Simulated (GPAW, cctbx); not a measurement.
# How far are the atoms of YPb3 from free atoms?

Aim: compute the bonding part of the density of YPb3, find which reflections carry it, and see how it biases an ordinary refinement.

The structure was built from the Cu3Au structure type, with a starting volume within about 10 % of a database entry's, and then relaxed; it need not be the stable form. All numbers below are calculated.

## 1. Find the equilibrium geometry

The density hangs on the geometry, so cell and atoms are relaxed first, with the symmetry held. The cutoff is set higher than for the density because stress converges slowly with plane waves.

Settings: GPAW 26.7.0, PBE, 570 eV, 4×4×4 k-points, Fermi–Dirac width 0.1 eV, BFGS to 0.03 eV/Å.

```text
cell
1.0
     4.878759962    0.000000000    0.000000000
     0.000000000    4.878759962    0.000000000
     0.000000000    0.000000000    4.878759962
Y Pb
1 3
Direct
0.000000000 0.000000000 0.000000000
0.000000000 0.500000000 0.500000000
0.500000000 0.000000000 0.500000000
0.500000000 0.500000000 0.000000000
```

```console
$ OMP_NUM_THREADS=1 mpirun -n 4 gpaw python run.py > gpaw.log
```

```text
BFGS:    0      -17.353532        0.112908
BFGS:    1      -17.354064        0.101861
BFGS:    2      -17.356663        0.000263
cell  4.8989 4.8989 4.8989  90.00 90.00 90.00
volume 117.570 A^3, largest force 0.000 eV/A, largest stress 0.00 GPa
```

After 2 steps the volume has changed by +1.2 % and the energy by -0.003 eV; the largest stress left is 0.00 GPa. It took 38 s on 4 cores of Arm Neoverse N1 (shared host), peak memory 0.81 GiB.

Relaxed structure: Pm-3m (no. 221), a = 4.8989 Å, b = 4.8989 Å, c = 4.8989 Å, α = 90.00°, β = 90.00°, γ = 90.00°.

```
atom  mult.  x    y    z
 Pb1      3  0  1/2  1/2
  Y1      1  0    0    0
```

## 2. Density and charge transfer

X-rays see the whole electron density, so the PAW density is rebuilt with its core regions. Subtracting spherical free atoms from the same code cancels the cores and leaves the deformation density Δρ, the part due to bonding.

Settings: PBE, 450 eV, 5×5×5 k-points, Fermi–Dirac width 0.1 eV; primitive cell of 4 atoms.

```console
$ OMP_NUM_THREADS=1 mpirun -n 4 gpaw python run.py > gpaw.log
```

```text
|iter:   1|       0s |  -17.452884 | -0.07 |       |
|iter:   2|       1s |  -17.443718 | -2.03 | -1.54 |
|iter:   3|       2s |  -17.337729 | -1.85 | -1.57 |
...
|iter:   8|       6s |  -17.318095c| -6.00 | -4.17c|
|iter:   9|       7s |  -17.318095c| -7.31 | -4.92c|
|iter:  10|       8s |  -17.318095c| -7.78c| -5.26c|
```

```text
grid (48, 48, 48)  electrons 285.000  moved by bonding 0.577 e
deformation density beyond 0.5 A of the nuclei: max 0.035, min -0.060 e/A^3
atom        x       y       z   Voronoi charge  moment
Pb1    0.0000  0.5000  0.5000     -0.056       0.00
Pb2    0.5000  0.0000  0.5000     -0.056       0.00
Pb3    0.5000  0.5000  0.0000     -0.056       0.00
Y 4    0.0000  0.0000  0.0000      0.168       0.00
mean inner potential of superposed free atoms 20.979 V
total magnetic moment 0.000 muB
```

Deformation density in a plane through the shortest contact of the Pb atom at the origin, in 0.01 e/Å³ (clipped at ±99); x from -1.6 to 5.1 Å, y from 2.4 down to -2.4 Å:

```text
  1   1   1  -1  -2  -1  -1  -1  -1  -1  -1  -2  -1   1   1   1
  0   1   1   1   0   0  -1  -1  -1  -1   0   0   1   1   1   0
  0   1   1   1   1   0  -1  -1  -1  -1   0   1   1   1   1   0
  0   1   1   0  -1  -1  -1  -1  -1  -1  -1  -1   0   1   1   0
  1   1  -1  -2  -2  -3  -1  -1  -1  -1  -3  -2  -2  -1   1   1
  1   1  -2   0   .  -1  -1   0   0  -1  -1   .   0  -2   1   1
  1   0  -1   .   .   0  -1   1   1  -1   0   .   .  -1   0   1
  0  -1  -2  -3   .  -2   0   1   1   0  -2   .  -3  -2  -1   0
  0  -1  -3  -2  -2  -1   1   1   1   1  -1  -2  -2  -3  -1   0
 -1  -1  -1  -1   0   1   1   0   0   1   1   0  -1  -1  -1  -1
 -1  -1   0   0   1   1   1   0   0   1   1   1   0   0  -1  -1
 -1  -1   0   0   1   1   1   0   0   1   1   1   0   0  -1  -1
 -1  -1  -1  -2  -1   1   1   1   1   1   1  -1  -2  -1  -1  -1
```

Atoms in or within 0.15 Å of the plane: Pb (0.0, 0.0), Pb (3.5, 0.0) Å. Dots mark points within about 0.45 Å of a nucleus; large values next to them are atomic features.

Pb gains most (-0.06 e) and Y loses most (+0.17 e), as electronegativity suggests. Along the shortest contact from the Pb atom at the map's origin, Pb–Pb at 3.46 Å, Δρ is +0.01 e/Å³ at the midpoint: little piles up between the atoms. At the midpoints of other shortest contacts it is +0.01 (Pb–Y, 3.46 Å) e/Å³. Point values carry grid noise of about 0.01 e/Å³. The run needed 10 iterations, 15 s.

## 3. From the density to structure factors

The Fourier components of Δρ, added to those of the free atoms, give the static X-ray structure factors; the Mott–Bethe relation turns them into the Fourier components V of the potential that fast electrons feel.

```text
static structure factors of the conventional cell: F in electrons, V (Mott-Bethe) in volts
   h  k  l      d  |F| table  |F| free   |F| DFT   change   |V| free  |V| DFT  change %
   0  1  0  4.8989    42.197    42.068    42.056   -0.013     0.872    0.883      1.4
   0  1  1  3.4640    40.955    40.868    40.982    0.114     0.997    0.944     -5.3
   1  1  1  2.8284   245.981   245.864   245.705   -0.159    12.206   12.255      0.4
   0  2  0  2.4494   238.056   237.953   237.676   -0.276    11.005   11.069      0.6
   0  2  1  2.1909    37.825    37.825    37.789   -0.036     0.968    0.975      0.7
   1  2  1  2.0000    37.018    37.017    36.904   -0.113     0.933    0.951      1.9
   0  2  2  1.7320   214.585   214.562   214.589    0.027     8.238    8.235     -0.0
   1  2  2  1.6330    35.003    34.976    34.957   -0.019     0.834    0.836      0.2
   0  3  0  1.6330    35.003    34.976    34.977    0.001     0.834    0.834     -0.0
   0  3  1  1.5492    34.422    34.387    34.411    0.024     0.806    0.804     -0.3
   1  3  1  1.4771   201.863   201.852   201.884    0.032     7.072    7.070     -0.0
   2  2  2  1.4142   198.213   198.196   198.291    0.095     6.768    6.761     -0.1
   0  3  2  1.3587    32.857    32.808    32.858    0.050     0.734    0.730     -0.5
   1  3  2  1.3093    32.382    32.332    32.370    0.037     0.713    0.710     -0.3
```

The largest X-ray change is -0.28 e on 020, 0.1 % of |F|. For electrons V goes as (Z − F)/g², so a change of F counts against Z − F, which is small at low angle and wherever the atoms' terms cancel: |V| of 011 moves by -5.3 % (1.00 to 0.94 V) against +0.3 % in |F|. The last three rows still change by up to 0.10 e; the table stops while the angles are still low. The tabulated Hartree–Fock atoms differ from the free DFT atoms by up to 0.13 e, so the choice of reference atom matters too.

## 4. The functional ladder

The same geometry is run with other functionals, to see whether the bonding signal is larger than the spread between approximations. Free atoms are LDA for LDA and PBE otherwise; meta-GGAs and hybrids keep PBE cores. Any other changed setting is in the row's label.

```csv
run,ΔF 020 (e),ΔF 111 (e),ΔF 011 (e),q(Pb) (e),moved (e),time
PBE,-0.276,-0.159,+0.114,-0.056,0.577,15 s
LDA,-0.275,-0.154,+0.115,-0.059,0.562,14 s
SCAN,-0.307,-0.117,+0.202,-0.102,0.681,2.1 min
```

At the base's settings ΔF(020) spans -0.307 to -0.275 e, a spread of 12 % of the PBE value; over the three listed reflections the spread is at most 77 %, so the sign holds and the size hangs on the functional. Times are from shared hosts.

## 5. What a spherical-atom refinement makes of it

Routine crystallography fits spherical atoms. To see the bias, intensities are simulated from tabulated atoms plus the DFT change ΔF, so that bonding alone can misfit (3886 reflections of the full sphere, merged to the counts below, to 0.5 Å, 0.5 % proportional noise plus counting noise, assumed isotropic U as listed, Δρ smeared by the mean U) and refined with cctbx over different ranges.

| range | data | R1 | GooF | U Pb1 (true 0.006) | U Y1 (true 0.0081) | largest shift (Å) | Δρ max, min (e/Å³) |
| --- | --- | --- | --- | --- | --- | --- | --- |
| all data | 131 | 0.0018 | 0.98 | 0.0060 | 0.0081 | 0.0000 | 0.25, -0.23 |
| low resolution, d > 0.84 | 38 | 0.0013 | 0.88 | 0.0060 | 0.0083 | 0.0000 | 0.09, -0.09 |
| high order, d < 0.75 | 82 | 0.0021 | 0.98 | 0.0060 | 0.0081 | 0.0000 | 0.20, -0.18 |
| occupancies free, d > 0.7 | 55 | 0.0014 | 0.88 | 0.0060 | 0.0081 | 0.0000 | 0.09, -0.11 |

With all data GooF is 0.98, so at this noise the bonding hardly shows; the top residual peak lies 2.05 Å from Pb and 2.05 Å from Pb. No U is off by more than 3 s.u. at low resolution. Symmetry fixes every coordinate, so the shifts are zero by construction. With Pb1 held at 1 and the scale free, the other occupancies refine to Y1 0.997(0.001), on sites that are all full: they absorb part of the misfit, and only ratios to the fixed site mean anything.

## 6. Answer

Bonding moves 0.58 e in the primitive cell of YPb3 and changes the structure factors of the conventional cell in the table above by at most 0.28 e (020, 0.1 %), and among reflections above 2 % of the strongest by up to 0.3 % (121). The shortest bond, Pb–Pb, has Δρ = +0.01 e/Å³ at its midpoint. At the base's settings ΔF(020) spans -0.307 to -0.275 e, a spread of 12 % of the PBE value; over the three listed reflections the spread is at most 77 %, so the sign holds and the size hangs on the functional. With all data GooF is 0.98, so at this noise the bonding hardly shows. Limits: static density, frozen cores, no spin–orbit coupling.

[Outputs are excerpts: Python notices, other lines and further rows are left out; steps that failed or that the build refused (PBEsol, TPSS) are not shown.]

[Logs are printed without paths, hosts, clocks, repeated set-up lines and the standing remarks that a program may print on its own settings, such as how far it seeks lower states.]
